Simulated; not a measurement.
# The 2H-MoSTe monolayer under a gate

Wanted: Fermi level and gate voltage of the 2H-MoSTe monolayer as it is charged.

Calculated with an electronic-structure code; plane-wave DFT, PBE-D3(BJ), built-in PAW, in the first sound run; inputs show where later runs differ.

## (1) The structure

The cell holds 3 atoms: 1 Te, 1 Mo and 1 S. Cell: a = 3.365 Å, b = 3.365 Å, c = 37.999 Å, α = 90.0°, β = 90.0°, γ = 120.0°. Vacuum lies along c.

## (2) Relaxing the slab

The starting cell is a guess, so the in-plane lattice and the atoms are relaxed first, with the slab cut off from its images along the normal.

File input.yaml:

```yaml
crystal:
  lattice:
    - [3.365, 0.0, 0.0]
    - [-1.6825, 2.9141754837, 0.0]
    - [0.0, 0.0, 37.999351553]
  atoms:
    - { symbol: Te, position: [0.3333333333, 0.6666666667, 0.4539551149] }
    - { symbol: Mo, position: [0.0, 0.0, 0.5065045491] }
    - { symbol: S, position: [0.3333333333, 0.6666666667, 0.5460448851] }
  periodic: [true, true, false]
kpoints:
  mp_grid: { grid: [12, 12, 1] }
hamiltonian:
  xc: pbe
  dispersion: d3bj
scf:
  occupations: { method: fermi_dirac, width: 0.05 }
  convergence: { dr2_threshold: 1.0e-09 }
relax:
  f_tol: 0.004
  max_steps: 90
  cell: {}
output:
  write_potential: true
  write_density: true
  volumetric_format: npy
```

The run is started by

```sh
dft run input.yaml --threads 4 --pin off --max-ram 8192MiB --backend cpu --events-out ev --progress --plain --runs-dir out
```

Numbers of over 12 decimals in the logs are rounded to 6 here.

Log:

```text
Warning: relax.cell: scf.convergence.dr2_threshold = 1e-9 eV is looser than the 1.64624868024e-10 eV advised for a relaxation that steers and ends on the stress (1e-10 eV for each atom of the cell: 3, times the square of relax.cell.stress_2d_tol = 0.05 N/m over 13.5 Å (the atoms' height at the walk's start and 5 Å past either face), 3.704e-2 GPa, over a crystal's default 0.05). What an SCF threshold leaves in a stress goes as its square root, and in the free energy as the threshold itself, and one threshold admits the most on a small cell: [figures from the program's tests cut] Set scf.convergence.dr2_threshold to 1.64624868024e-10 eV or tighter. [rest of the remark cut]
Engine: dft, x86_64-unknown-linux-gnu
Pseudopotentials: kind: paw
Pseudopotential: Te, paw, valence charge 16, recommended cutoff 420 eV (normal), Te.paw
Pseudopotential: Mo, paw, valence charge 14, recommended cutoff 420 eV (normal), Mo.paw
Pseudopotential: S, paw, valence charge 6, recommended cutoff 420 eV (normal), S.paw
Functional definition: PBE
  parameter kappa = 0.804
  parameter beta = 0.066725
  exchange = pbe_x(kappa = kappa, mu = beta*pi^2/3)
  correlation = pbe_c(beta = beta)
Crystal: 3 atoms, lattice volume = 372.629 Å³
Basis set: ecut = 420 eV, 7363 PW (Γ), exchange–correlation on 48×48×512 points (8 copies of the dense FFT grid, shifted against one another)
Bands: 22, of which v1, the nominal top of the filled ones, is band 18 counted from 1 (17 counted from 0)
Symmetry: 6 space group operations
Space group: P3m1 (ITA 156), of the structure as read, at distance tolerance 7.2e-5 Å
k-points: 19 of 144 (time reversal used)
Non-local potential: Te, projectors of the file, l = 0: 2, l = 1: 2, l = 2: 2, l = 3: 2
Non-local potential: Mo, projectors of the file, l = 0: 3, l = 1: 2, l = 2: 2, l = 3: 1
Non-local potential: S, projectors of the file, l = 0: 2, l = 1: 2, l = 2: 2
PAW form: soft (Blöchl's): semilocal exchange-correlation on the pseudo side does not see the compensation charge
PAW one-centre angular grid: Te, 590 points (default); XC on 64 Gauss nodes
PAW one-centre angular grid: Mo, 590 points (default); XC on 64 Gauss nodes
PAW one-centre angular grid: S, 110 points (default); XC on 64 Gauss nodes
Initial density: superposition of atomic densities (neutral atoms: chi_scale 0, normalization atom), corrected by the library's trained network
Initial wavefunctions: pseudopotential atomic-orbital guess
Functional: x = pbe(κ = 0.804, μ = 0.219515), c = pbe(β = 0.066725)
SCF iter   1: F=—  HF=-12840.552602 eV  |F-HF|=—  |Δ(HF+E_count)|=         —  Δρ=2.55e-3  dr2=4.64e-2  ethr=1.77e-3  ⟨swp⟩=15.7  Hψ=3587  notcnv=0
preconditioner: auto → Resta (q_TF=auto, 1.848 Å⁻¹)  ε∞=2.3  [insulator: Δε(μ)=0.968 eV  Ē_g=7.107 eV  σ=0.050 eV  W_gap=1.00  n_scr=22 (ndim 8)  ℏωp=8.2 eV  f_vac=0.799  D(μ)=0.00/eV (n_scr^D=0)  ε∞_Penn≈2.3  vacuum switching on, ρ_ref=3.7e-3 e/Å³]
SCF iter   2: F=—  HF=-12840.568458 eV  |F-HF|=—  |Δ(HF+E_count)|=   1.59e-2  Δρ=2.46e-3  dr2=2.08e-1  ethr=1.29e-4  ⟨swp⟩=4.6  Hψ=1107  notcnv=0
SCF iter   3: F=—  HF=-12840.554731 eV  |F-HF|=—  |Δ(HF+E_count)|=   1.37e-2  Δρ=1.05e-3  dr2=8.24e-3  ethr=1.29e-4  ⟨swp⟩=3.3  Hψ=660  notcnv=0
SCF iter   4: F=—  HF=-12840.555911 eV  |F-HF|=—  |Δ(HF+E_count)|=   1.18e-3  Δρ=2.74e-4  dr2=5.52e-4  ethr=2.29e-5  ⟨swp⟩=2.0  Hψ=553  notcnv=0
SCF iter   5: F=—  HF=-12840.556095 eV  |F-HF|=—  |Δ(HF+E_count)|=   1.84e-4  Δρ=6.84e-5  dr2=3.40e-5  ethr=1.53e-6  ⟨swp⟩=3.2  Hψ=811  notcnv=0
SCF iter   6: F=—  HF=-12840.556073 eV  |F-HF|=—  |Δ(HF+E_count)|=   2.17e-5  Δρ=4.68e-5  dr2=2.93e-5  ethr=9.44e-8  ⟨swp⟩=3.4  Hψ=806  notcnv=0
SCF iter   7: F=—  HF=-12840.556075 eV  |F-HF|=—  |Δ(HF+E_count)|=   1.92e-6  Δρ=1.25e-5  dr2=2.11e-6  ethr=8.15e-8  ⟨swp⟩=2.5  Hψ=583  notcnv=0
SCF iter   8: F=—  HF=-12840.556066 eV  |F-HF|=—  |Δ(HF+E_count)|=   8.65e-6  Δρ=4.29e-6  dr2=1.17e-7  ethr=5.86e-9  ⟨swp⟩=2.9  Hψ=687  notcnv=0
SCF iter   9: F=—  HF=-12840.556067 eV  |F-HF|=—  |Δ(HF+E_count)|=   2.15e-7  Δρ=1.19e-6  dr2=7.91e-9  ethr=3.26e-10  ⟨swp⟩=3.3  Hψ=948  notcnv=0
SCF iter  10: F=—  HF=-12840.556067 eV  |F-HF|=—  |Δ(HF+E_count)|=   8.43e-9  Δρ=4.25e-7  dr2=1.93e-9  ethr=2.20e-11  ⟨swp⟩=3.2  Hψ=898  notcnv=0
SCF iter  11: F=-12840.556067 eV  HF=-12840.556067 eV  |F-HF|=1.89e-10  |Δ(HF+E_count)|=  5.42e-10  Δρ=1.18e-7  dr2=8.20e-11  ethr=2.78e-12  ⟨swp⟩=12.6  Hψ=3278  notcnv=0
SCF 1 converged in 11 iterations: F = -12840.556067 eV  dr2 = 8.20e-11
  greatest PAW one-centre occupation: 0.998 electrons in one spin orbital (limit 2), on the Mo atom at site 1 (counted from 0), in its partial waves of l = 0
relax step   1: F+E_penalty+E_count = -12840.55606665 eV  Δ(F+E_penalty+E_count) = +0.000e0 eV  max|allowed force component| = 1.147e0 eV/Å  Δτ_max = 0.0000 Å  P = -3.345 N/m  Ω = 372.629 Å³  fix = [c, alpha, beta]  reactions: c +0.000 N/m  (11 SCF iters, accepted)
Crystal: 3 atoms, lattice volume = 367.144 Å³
Basis set: ecut = 420 eV, 7291 PW (Γ), exchange–correlation on 48×48×512 points (8 copies of the dense FFT grid, shifted against one another)
Initial density: handed on by an earlier stage of this run
Initial wavefunctions: those handed on with the density
iter 1 solved again at ethr=5.62e-4 eV; its pass at ethr=3.10e-3 eV (dr2=2.02e-1 eV) is discarded
SCF iter   1: F=—  HF=-12840.421678 eV  |F-HF|=—  |Δ(HF+E_count)|=         —  Δρ=5.74e-3  dr2=2.06e-1  ethr=5.62e-4  ⟨swp⟩=2.0  Hψ=3751  notcnv=0
preconditioner: auto → Resta (q_TF=auto, 1.853 Å⁻¹)  ε∞=2.2  [insulator: Δε(μ)=0.853 eV  Ē_g=7.613 eV  σ=0.050 eV  W_gap=1.00  n_scr=22 (ndim 8)  ℏωp=8.2 eV  f_vac=0.808  D(μ)=0.00/eV (n_scr^D=0)  ε∞_Penn≈2.2  vacuum switching on, ρ_ref=4.2e-3 e/Å³]
SCF iter   2: F=—  HF=-12840.424816 eV  |F-HF|=—  |Δ(HF+E_count)|=   3.14e-3  Δρ=4.70e-3  dr2=2.29e-1  ethr=5.62e-4  ⟨swp⟩=3.2  Hψ=728  notcnv=0
SCF iter   3: F=—  HF=-12840.392292 eV  |F-HF|=—  |Δ(HF+E_count)|=   3.25e-2  Δρ=1.95e-3  dr2=8.92e-3  ethr=5.62e-4  ⟨swp⟩=2.7  Hψ=674  notcnv=0
SCF iter   4: F=—  HF=-12840.396547 eV  |F-HF|=—  |Δ(HF+E_count)|=   4.25e-3  Δρ=1.23e-3  dr2=2.52e-2  ethr=2.48e-5  ⟨swp⟩=2.5  Hψ=956  notcnv=0
SCF iter   5: F=—  HF=-12840.394182 eV  |F-HF|=—  |Δ(HF+E_count)|=   2.36e-3  Δρ=5.39e-4  dr2=2.84e-3  ethr=2.48e-5  ⟨swp⟩=2.7  Hψ=646  notcnv=0
SCF iter   6: F=—  HF=-12840.393792 eV  |F-HF|=—  |Δ(HF+E_count)|=   3.90e-4  Δρ=1.76e-4  dr2=3.35e-4  ethr=7.89e-6  ⟨swp⟩=3.8  Hψ=827  notcnv=0
SCF iter   7: F=—  HF=-12840.393762 eV  |F-HF|=—  |Δ(HF+E_count)|=   3.01e-5  Δρ=5.63e-5  dr2=3.29e-5  ethr=9.30e-7  ⟨swp⟩=2.8  Hψ=681  notcnv=0
[...]
Crystal: 3 atoms, lattice volume = 365.479 Å³
Basis set: ecut = 420 eV, 7267 PW (Γ), exchange–correlation on 48×48×512 points (8 copies of the dense FFT grid, shifted against one another)
iter 1 solved again at ethr=3.36e-4 eV; its pass at ethr=3.10e-3 eV (dr2=1.21e-1 eV) is discarded
SCF iter   1: F=—  HF=-12840.652039 eV  |F-HF|=—  |Δ(HF+E_count)|=         —  Δρ=4.39e-3  dr2=1.21e-1  ethr=3.36e-4  ⟨swp⟩=2.1  Hψ=3554  notcnv=0
preconditioner: auto → Resta (q_TF=auto, 1.854 Å⁻¹)  ε∞=2.2  [insulator: Δε(μ)=1.216 eV  Ē_g=7.402 eV  σ=0.050 eV  W_gap=1.00  n_scr=22 (ndim 8)  ℏωp=8.2 eV  f_vac=0.799  D(μ)=0.00/eV (n_scr^D=0)  ε∞_Penn≈2.2  vacuum switching on, ρ_ref=4.0e-3 e/Å³]
SCF iter   2: F=—  HF=-12840.655518 eV  |F-HF|=—  |Δ(HF+E_count)|=   3.48e-3  Δρ=3.59e-3  dr2=1.73e-1  ethr=3.36e-4  ⟨swp⟩=3.7  Hψ=772  notcnv=0
SCF iter   3: F=—  HF=-12840.636004 eV  |F-HF|=—  |Δ(HF+E_count)|=   1.95e-2  Δρ=1.55e-3  dr2=8.72e-3  ethr=3.36e-4  ⟨swp⟩=3.1  Hψ=754  notcnv=0
SCF iter   4: F=—  HF=-12840.638514 eV  |F-HF|=—  |Δ(HF+E_count)|=   2.51e-3  Δρ=1.18e-3  dr2=3.05e-2  ethr=2.42e-5  ⟨swp⟩=3.2  Hψ=946  notcnv=0
SCF iter   5: F=—  HF=-12840.636082 eV  |F-HF|=—  |Δ(HF+E_count)|=   2.43e-3  Δρ=2.67e-4  dr2=2.83e-4  ethr=2.42e-5  ⟨swp⟩=2.6  Hψ=614  notcnv=0
SCF iter   6: F=—  HF=-12840.636048 eV  |F-HF|=—  |Δ(HF+E_count)|=   3.45e-5  Δρ=6.83e-5  dr2=3.16e-5  ethr=7.85e-7  ⟨swp⟩=4.4  Hψ=1007  notcnv=0
SCF iter   7: F=—  HF=-12840.635997 eV  |F-HF|=—  |Δ(HF+E_count)|=   5.08e-5  Δρ=1.77e-5  dr2=1.80e-6  ethr=8.78e-8  ⟨swp⟩=2.7  Hψ=674  notcnv=0
SCF iter   8: F=—  HF=-12840.635995 eV  |F-HF|=—  |Δ(HF+E_count)|=   1.81e-6  Δρ=4.38e-6  dr2=9.48e-8  ethr=4.99e-9  ⟨swp⟩=3.5  Hψ=913  notcnv=0
SCF iter   9: F=—  HF=-12840.635995 eV  |F-HF|=—  |Δ(HF+E_count)|=   5.05e-8  Δρ=1.48e-6  dr2=8.94e-9  ethr=2.63e-10  ⟨swp⟩=3.1  Hψ=899  notcnv=0
SCF iter  10: F=-12840.635995 eV  HF=-12840.635995 eV  |F-HF|=5.93e-10  |Δ(HF+E_count)|=   1.31e-9  Δρ=3.83e-7  dr2=6.17e-10  ethr=2.78e-12  ⟨swp⟩=12.5  Hψ=4471  notcnv=0
SCF 3 converged in 10 iterations: F = -12840.635995 eV  dr2 = 6.17e-10
relax step   3: F+E_penalty+E_count = -12840.63599496 eV  Δ(F+E_penalty+E_count) = -7.993e-2 eV  max|allowed force component| = 2.758e-1 eV/Å  Δτ_max = 0.0498 Å  P = -0.699 N/m  Ω = 365.479 Å³  energy of the carried Pulay correction = +1.947e-4 eV  fix = [c, alpha, beta]  reactions: c -0.000 N/m  (10 SCF iters, accepted)
[...]
relax step   4: F+E_penalty+E_count = -12840.63996618 eV  Δ(F+E_penalty+E_count) = -3.971e-3 eV  max|allowed force component| = 4.494e-2 eV/Å  Δτ_max = 0.0183 Å  P = +0.071 N/m  Ω = 364.349 Å³  energy of the carried Pulay correction = +2.258e-4 eV  fix = [c, alpha, beta]  reactions: c +0.000 N/m  (9 SCF iters, accepted)
[...]
relax step   5: F+E_penalty+E_count = -12840.64006582 eV  Δ(F+E_penalty+E_count) = -9.964e-5 eV  max|allowed force component| = 3.138e-3 eV/Å  Δτ_max = 0.0030 Å  P = +0.001 N/m  Ω = 364.280 Å³  energy of the carried Pulay correction = +2.277e-4 eV  fix = [c, alpha, beta]  reactions: c +0.000 N/m  (8 SCF iters, accepted)
Initial wavefunctions: pseudopotential atomic-orbital guess (no wavefunctions were taken with the density)
iter 1 solved again at ethr=1.54e-7 eV; its pass at ethr=3.10e-3 eV (dr2=5.55e-5 eV) is discarded
SCF iter   1: F=—  HF=-12840.639889 eV  |F-HF|=—  |Δ(HF+E_count)|=         —  Δρ=1.26e-5  dr2=8.19e-8  ethr=1.54e-7  ⟨swp⟩=6.6  Hψ=5693  notcnv=0
preconditioner: auto → Resta (q_TF=auto, 1.855 Å⁻¹)  ε∞=2.2  [insulator: Δε(μ)=1.190 eV  Ē_g=7.401 eV  σ=0.050 eV  W_gap=1.00  n_scr=22 (ndim 8)  ℏωp=8.3 eV  f_vac=0.801  D(μ)=0.00/eV (n_scr^D=0)  ε∞_Penn≈2.2  vacuum switching on, ρ_ref=4.0e-3 e/Å³]
SCF iter   2: F=—  HF=-12840.639829 eV  |F-HF|=—  |Δ(HF+E_count)|=   5.99e-5  Δρ=6.28e-6  dr2=2.19e-8  ethr=2.28e-10  ⟨swp⟩=4.6  Hψ=1253  notcnv=0
SCF iter   3: F=—  HF=-12840.639829 eV  |F-HF|=—  |Δ(HF+E_count)|=   3.68e-8  Δρ=1.84e-6  dr2=1.13e-7  ethr=6.07e-11  ⟨swp⟩=2.7  Hψ=819  notcnv=0  recentre
SCF iter   4: F=—  HF=-12840.639829 eV  |F-HF|=—  |Δ(HF+E_count)|=   8.03e-9  Δρ=1.06e-6  dr2=5.39e-9  ethr=6.07e-11  ⟨swp⟩=3.2  Hψ=676  notcnv=0
SCF iter   5: F=-12840.639829 eV  HF=-12840.639829 eV  |F-HF|=8.37e-10  |Δ(HF+E_count)|=  5.02e-10  Δρ=2.29e-7  dr2=9.29e-11  ethr=2.78e-12  ⟨swp⟩=14.8  Hψ=4158  notcnv=0
SCF 6 converged in 5 iterations: F = -12840.639829 eV  dr2 = 9.29e-11
relax step   6: F+E_penalty+E_count = -12840.63982882 eV  Δ(F+E_penalty+E_count) = +2.370e-4 eV  max|allowed force component| = 3.094e-3 eV/Å  Δτ_max = 0.0000 Å  P = +0.002 N/m  Ω = 364.280 Å³  fix = [c, alpha, beta]  reactions: c +0.000 N/m  stress off target by 1.81e-3 N/m on what of the cell is left free  SCF on the basis re-selected at this cell (its energy is not comparable with the rows above)  (5 SCF iters)
basis re-selected at this cell: Δ(F+E_penalty+E_count) = +2.370e-4 eV, ΔP = +0.001 N/m vs the last step (what re-selecting the basis moved, of the pressure what is left beyond the Pulay correction that the steps carried, after the strain that the cell walked since its last selection, with what the two solves' SCF thresholds leave and, on support functions, any second-order correction that the steps lacked; it is no m [...]
SCF converged after 5 iterations
Free energy (F): -12840.639829 eV
Harris-Foulkes:  -12840.639829 eV  (|F-HF|=8.37e-10)
Internal energy: -12840.639828 eV  (E = F + TS)
E sigma→0 (E₀):  -12840.639828 eV
Entropy (-TS):   -0.000001 eV (-0.000 meV/atom)
Fermi energy:    -4.596757 eV
--- Per-component energies (eV) ---
  E_band       = -973.806138
  E_kinetic    = 730.141094
  E_local      = -99076.212553  (includes V_loc(G=0)·N_el)
  E_nonlocal   = -138.603296
  E_hartree    = 49230.817742
  E_xc         = -405.592956
  E_vxc        = -421.564673  (∫ρ·V_xc dr)
  E_paw        = -8464.219541  (= ΣΔE_a)
  E_vpaw       = -529.201295  (= ΣTr[D̂ρ^β])
  E_aug_tail   = -0.000149  (compensation charges beyond the density's cutoff)
  E_ewald      = 45284.112438
  E_disp       = -1.082607  (pairwise vdW)
  E_smearing   = -0.000001  (= −TS)
  E_closure    = -0.000000  (closes the sum)
  Σ components = -12840.639829   (vs F -12840.639829, Δ=0.00e0)
--- Forces (eV/Å), atoms counted from 1 ---
  atom   1  Te    -0.00000000    -0.00000000     0.00045348
  atom   2  Mo     0.00000000     0.00000000     0.00263934
  atom   3  S      0.00000000    -0.00000000    -0.00309421
  max |Σ_I F_I| component: 1.39e-6 eV/Å
--- 2D stress c σ (N/m, compression-positive) ---
        0.001806       0.000000      -0.000000
        0.000000       0.001806      -0.000000
       -0.000000      -0.000000       0.000000
  P = ½ c Tr σ = 0.0018 N/m
--- Band table (eV; the first three rows and the last of 19) ---
  k-point 0: bands = [... 14 lower, -7.7568, -6.0870, -6.0870, -5.1646, -2.5565, -2.5565, -1.4269, -1.4269]
  k-point 1: bands = [... 14 lower, -7.5912, -6.2419, -6.1730, -5.1852, -2.6973, -2.5021, -2.0895, -1.5690]
  k-point 2: bands = [... 14 lower, -7.6798, -6.6337, -6.3013, -5.3854, -3.2168, -2.7028, -2.5863, -1.6875]
  k-point 18: bands = [... 14 lower, -8.5817, -8.3234, -7.2638, -5.4869, -3.9741, -3.0130, -2.2512, -0.8938]
  the weakly bound empty levels are not read free of the cell's end (no_gap_told)
--- Relaxed structure (5 steps of the walk, 4 accepted, 1 SCFs on fresh bases) ---
  F+E_penalty+E_count = -12840.63982882 eV   max|allowed force component| = 3.094e-3 eV/Å   (the final SCF, on the basis selected at the relaxed cell)
  cell:  # Å, volume = 364.2803 Å³
    - [3.327089, 0.0, 0]
    - [-1.663545, 2.881344, 0]
    - [0, 0, 37.999351553]
  atoms:
    - { symbol: Te, position: [0.333333, 0.666667, 0.455669] }
    - { symbol: Mo, position: [0, -3.700743415524894e-17, 0.505956] }
    - { symbol: S, position: [0.333333, 0.666667, 0.544879] }
```

It took 19 s on 4 threads of Intel Xeon Platinum 8488C (Sapphire Rapids), shared host; peak memory 0.77 GiB.

The steps of the relaxation:

| step | energy less that of the first step (eV) | largest force component (eV/Å) | volume (Å³) |
| --- | --- | --- | --- |
| 1 | 0.0000 | 1.1466 | 372.63 |
| 2 | 0.1623 | 2.9070 | 367.14 |
| 3 | -0.0799 | 0.2758 | 365.48 |
| 4 | -0.0839 | 0.0449 | 364.35 |
| 5 | -0.0840 | 0.0031 | 364.28 |
| 6* | -0.0838 | 0.0031 | 364.28 |

Relaxation steps marked * repeat the geometry before them on a plane-wave basis chosen anew for their cell, so energy and pressure can jump there. Relaxation step 2 was tried and not accepted.

The run keeps the 6 symmetry operations that it works with, so distortions that break them were not tested.

| cell as run | before | after | change |
| --- | --- | --- | --- |
| a (Å) | 3.365 | 3.327 | -1.1 % |
| b (Å) | 3.365 | 3.327 | -1.1 % |

The atoms that moved most (Å, along periodic axes as changes of fractional coordinates times the final cell, across vacuum about the mean position):

| atom | dx | dy | dz | length |
| --- | --- | --- | --- | --- |
| Te1 | 0.000 | 0.000 | 0.065 | 0.065 |
| S3 | 0.000 | 0.000 | -0.044 | 0.044 |
| Mo2 | 0.000 | 0.000 | -0.021 | 0.021 |

The relaxed structure:

```cif
data_structure
_symmetry_space_group_name_H-M 'P 1'
_symmetry_Int_Tables_number 1
_cell_length_a 3.3271
_cell_length_b 3.3271
_cell_length_c 37.9994
_cell_angle_alpha 90.000
_cell_angle_beta 90.000
_cell_angle_gamma 120.000
_cell_volume 364.28
loop_
_atom_site_label
_atom_site_type_symbol
_atom_site_fract_x
_atom_site_fract_y
_atom_site_fract_z
_atom_site_occupancy
Te1 Te 0.33333 0.66667 0.45567 1
Mo2 Mo 0.00000 0.00000 0.50596 1
S3 S 0.33333 0.66667 0.54488 1
```

The lattice constant a goes from 3.365 to 3.327 Å.

(Part 1 of 3 ends here.)

[Logs are printed without paths, hosts, clocks, repeated set-up lines and the standing remarks that a program may print on its own settings, such as how far it seeks lower states.]

[Hosts, paths, dates, database ids (printed as entryN), source tags and the programs' standing remarks are cut or masked in the printed files.]

[Maps of the electrostatic potential energy from the program leave out the sawtooth potential of an applied field or a dipole correction, so their vacuum need not be flat; planar profiles and work functions include it.]
